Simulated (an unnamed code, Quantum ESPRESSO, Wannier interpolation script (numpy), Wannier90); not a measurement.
# Berry curvature and Hall response of 1 ML V on Au(001), 1 substrate layers, part 2 of 3

Aim: the intrinsic anomalous Hall and Nernst conductivities of 1 ML V on Au(001), 1 substrate layers, and how far they are converged.

Quantum ESPRESSO and Wannier90; PBE, plane waves, spinors with spin–orbit coupling; Wannier interpolation.

So far. Step 2 (The state with spin–orbit coupling): The run ends ferromagnetic, in the typed pattern.

### Step 7. Check of the interpolation

Level of this step: PBE plane-wave DFT on spinors with spin-orbit coupling, PseudoDojo norm-conserving fully relativistic potentials; Wannier interpolation (Wannier90).

Before any sum the model is held against the path.

Contents of w.win:

```
(the same file with)
geninterp = true
```

Launch:

```
> OMP_NUM_THREADS=1 postw90.x w > geninterp.out
```

What it wrote:

```text
[excerpt: banners, tables of k-points and intermediate centres left out]
                                    SYSTEM
                                    ------
                              Lattice Vectors (Ang)
                    a_1     2.877925   0.000000   0.000000
                    a_2     0.000000   2.877925   0.000000
                    a_3     0.000000   0.000000  15.892460
                   Unit Cell Volume:     131.62854  (Ang^3)
                        Reciprocal-Space Vectors (Ang^-1)
                    b_1     2.183235   0.000000   0.000000
                    b_2     0.000000   2.183235   0.000000
                    b_3     0.000000   0.000000   0.395356
 *----------------------------------------------------------------------------*
 |   Site       Fractional Coordinate          Cartesian Coordinate (Ang)     |
 +----------------------------------------------------------------------------+
 | au   1   0.00000   0.00000   0.44046   |    0.00000   0.00000   6.99999    |
 | v    1   0.50000   0.50000   0.55954   |    1.43896   1.43896   8.89247    |
 *----------------------------------------------------------------------------*
 *-------------------------------- POSTW90 -----------------------------------*
 |  Number of Wannier Functions               :                36             |
 |  Number of electrons per state             :                 1             |
 |  Scissor shift applied to conduction bands :             0.000             |
 |  Number of valence bands                   :       not defined             |
 |  Fermi energy (eV)                         :             0.000             |
 |  Output verbosity (1=low, 5=high)          :                 1             |
 |  Timing Level (1=low, 5=high)              :                 1             |
[... cut ...]
 *----------------------------------------------------------------------------*
 *----------------------------------------------------------------------------*
 *------------------------Generic Band Interpolation--------------------------*
 |  Compute Properties at given k-points      :                 T             |
 |  Calculate band gradients                  :                 F             |
 |  Write data into a single file             :                 T             |
 *----------------------------------------------------------------------------*
 *---------------------------------- K-MESH ----------------------------------*
 +----------------------------------------------------------------------------+
 |                    Distance to Nearest-Neighbour Shells                    |
 |                    ------------------------------------                    |
 |          Shell             Distance (Ang^-1)          Multiplicity         |
 |          -----             -----------------          ------------         |
 +----------------------------------------------------------------------------+
 | The b-vectors are chosen automatically                                     |
 | The following shells are used:                       1,  2                 |
 +----------------------------------------------------------------------------+
 |                        Shell   # Nearest-Neighbours                        |
 |                        -----   --------------------                        |
 |                          1               2                                 |
 |                          2               4                                 |
 +----------------------------------------------------------------------------+
 | Completeness relation is fully satisfied [Eq. (B1), PRB 56, 12847 (1997)]  |
 +----------------------------------------------------------------------------+
 |                  b_k Vectors (Ang^-1) and Weights (Ang^2)                  |
 |                  ----------------------------------------                  |
 |            No.         b_k(x)      b_k(y)      b_k(z)        w_b           |
 |            ---        --------------------------------     --------        |
 +----------------------------------------------------------------------------+
 |                           b_k Directions (Ang^-1)                          |
 |                           -----------------------                          |
 |            No.           x           y           z                         |
 |            ---        --------------------------------                     |
 +----------------------------------------------------------------------------+
 Reading restart information from file w.chk :
 written on   at 22:22:06 ... done
 *---------------------------------------------------------------------------*
 |                      Generic Band Interpolation routines                  |
 *---------------------------------------------------------------------------*
 |                                All done.                                  |
 *---------------------------------------------------------------------------*
 *===========================================================================*
 *===========================================================================*
 All done: postw90 exiting
```

Wannier model against the run's bands. Electronic bands along the path, in eV, zero at the Fermi level; # counts the bands kept:

```tsv
point	#13	#14	#15	#16	#17	#18	#19	#20
Γ	-2.31	-2.22	-1.61	-0.95	0.28	0.37	0.38	0.82
halfway	-1.92	-1.59	-0.88	-0.54	0.00	0.35	0.47	0.85
X	-1.34	-0.98	-0.25	-0.07	0.05	0.48	0.78	0.94
halfway	-0.90	-0.71	-0.25	-0.13	0.56	0.67	1.52	1.73
M	-0.75	-0.41	0.18	0.72	1.11	1.14	2.78	2.88
halfway	-1.53	-1.08	-0.54	-0.19	-0.05	0.06	1.34	1.46
Γ	-2.31	-2.22	-1.61	-0.95	0.28	0.37	0.38	0.82
```

The same for DFT:

```tsv
point	#13	#14	#15	#16	#17	#18	#19	#20
Γ	-2.31	-2.22	-1.61	-0.95	0.28	0.37	0.38	0.82
X	-1.34	-0.96	-0.22	-0.10	0.05	0.48	0.78	0.93
M	-0.76	-0.40	0.17	0.71	1.11	1.13	2.61	2.88
Γ	-2.31	-2.22	-1.61	-0.95	0.28	0.37	0.38	0.82
```

Read from the output:

| Property | Result |
| --- | --- |
| miss along the path near the Fermi energy, r.m.s. | 0.0204 eV |
| miss along the path near the Fermi energy, largest | 0.1406 eV |

### Step 8. Hall conductivity by postw90

postw90 sums the same curvature point by point at zero temperature, here on a coarse mesh as a check of size and sign.

Contents of w.win:

```
(the same file with)
berry = true
berry_task = ahc
berry_kmesh = 55 55 1
berry_curv_adpt_kmesh = 3
berry_curv_adpt_kmesh_thresh = 50
fermi_energy_min = 0.2199
fermi_energy_max = 2.2199
fermi_energy_step = 0.1
```

Launch:

```
> OMP_NUM_THREADS=1 mpirun -n 2 postw90.x w > ahc.out
```

What it wrote:

```text
[excerpt: banners, tables of k-points and intermediate centres left out]
                                    SYSTEM
                                    ------
                              Lattice Vectors (Ang)
                    a_1     2.877925   0.000000   0.000000
                    a_2     0.000000   2.877925   0.000000
                    a_3     0.000000   0.000000  15.892460
                   Unit Cell Volume:     131.62854  (Ang^3)
                        Reciprocal-Space Vectors (Ang^-1)
                    b_1     2.183235   0.000000   0.000000
                    b_2     0.000000   2.183235   0.000000
                    b_3     0.000000   0.000000   0.395356
 *----------------------------------------------------------------------------*
 |   Site       Fractional Coordinate          Cartesian Coordinate (Ang)     |
 +----------------------------------------------------------------------------+
 | au   1   0.00000   0.00000   0.44046   |    0.00000   0.00000   6.99999    |
 | v    1   0.50000   0.50000   0.55954   |    1.43896   1.43896   8.89247    |
 *----------------------------------------------------------------------------*
 *-------------------------------- POSTW90 -----------------------------------*
 |  Number of Wannier Functions               :                36             |
 |  Number of electrons per state             :                 1             |
 |  Scissor shift applied to conduction bands :             0.000             |
 |  Number of valence bands                   :       not defined             |
 |  Fermi energy     :      21 steps from    0.220 to    2.220 eV             |
 |  Output verbosity (1=low, 5=high)          :                 1             |
 |  Timing Level (1=low, 5=high)              :                 1             |
[... cut ...]
 ==========     0.9520    -1.0061    50.7409
 Fermi energy (ev):    1.2199
  Points triggering refinement:   46( 1.52%)
 AHC (S/cm)       x          y          z
 ==========    -0.3291     0.4920  -102.3984
 Fermi energy (ev):    1.3199
  Points triggering refinement:   37( 1.22%)
 AHC (S/cm)       x          y          z
 ==========     0.7594    -2.7214  -145.0949
 Fermi energy (ev):    1.4199
  Points triggering refinement:   44( 1.45%)
 AHC (S/cm)       x          y          z
 ==========    -0.5290     0.1536  -654.3067
 Fermi energy (ev):    1.5199
  Points triggering refinement:   99( 3.27%)
 AHC (S/cm)       x          y          z
 ==========     0.5879     0.7800  -983.3328
 Fermi energy (ev):    1.6199
  Points triggering refinement:  131( 4.33%)
 AHC (S/cm)       x          y          z
 ==========     0.1594     0.0094 -1440.5535
 Fermi energy (ev):    1.7199
  Points triggering refinement:   75( 2.48%)
 AHC (S/cm)       x          y          z
 ==========    -1.9367     0.6901  -197.6757
 Fermi energy (ev):    1.8199
  Points triggering refinement:   80( 2.64%)
 AHC (S/cm)       x          y          z
 ==========     1.6734     0.9063   -82.3330
 Fermi energy (ev):    1.9199
  Points triggering refinement:   54( 1.79%)
 AHC (S/cm)       x          y          z
 ==========     2.0029    -1.9981    -3.6031
 Fermi energy (ev):    2.0199
  Points triggering refinement:   10( 0.33%)
 AHC (S/cm)       x          y          z
 ==========     0.4754    -1.2512    65.8906
 Fermi energy (ev):    2.1199
  Points triggering refinement:   22( 0.73%)
 AHC (S/cm)       x          y          z
 ==========     0.4392    -0.0944    18.9916
 Fermi energy (ev):    2.2199
  Points triggering refinement:    0( 0.00%)
 AHC (S/cm)       x          y          z
 ==========    -0.9249     0.8526   113.1679
 *===========================================================================*
 *===========================================================================*
 All done: postw90 exiting
```

T = 0 K, mesh [55, 55, 1]. Anomalous Hall conductivity, xy against shift of the Fermi energy, zero at the Fermi energy typed for the model:

```tsv
shift of the Fermi energy (eV)	anomalous Hall conductivity, xy (e²/h)
-1.000	-1.59
-0.900	-2.67
-0.800	-1.90
-0.700	-1.10
-0.600	0.569
-0.500	0.223
-0.400	0.165
-0.300	-0.185
-0.200	0.186
-0.100	0.208
0.000	-0.42
0.100	-0.595
0.200	-2.68
0.300	-4.03
0.400	-5.91
0.500	-0.811
0.600	-0.338
0.700	-0.015
0.800	0.27
0.900	0.078
1.000	0.464
```

The scan is centred on the Fermi energy typed for the model. At zero temperature and on this coarse mesh it is a rough check: at zero shift it gives -0.420 against 0.033 from the script's dense sum, whose Fermi energy is moved by +22 meV, the other sign, so this small value isn't confirmed.

[end of part 2 of 3]

[Logs and program files are shortened in this print: banners, set-up blocks, solver, clock and traceback lines can be left out without a mark of their own.]

[Logs are printed without paths, hosts, clocks, repeated set-up lines and the standing remarks that a program may print on its own settings, such as how far it seeks lower states.]

[Hosts, paths, dates, database ids (printed as entryN), source tags and the programs' standing remarks are cut or masked in the printed files.]

[Where a cell is said to come from a database of computed structures, the database is the Materials Project.]

[Lattice constants of own cells that a recipe calls measured were typed without a cited source.]

[This study's Quantum ESPRESSO runs used version 7.5.]
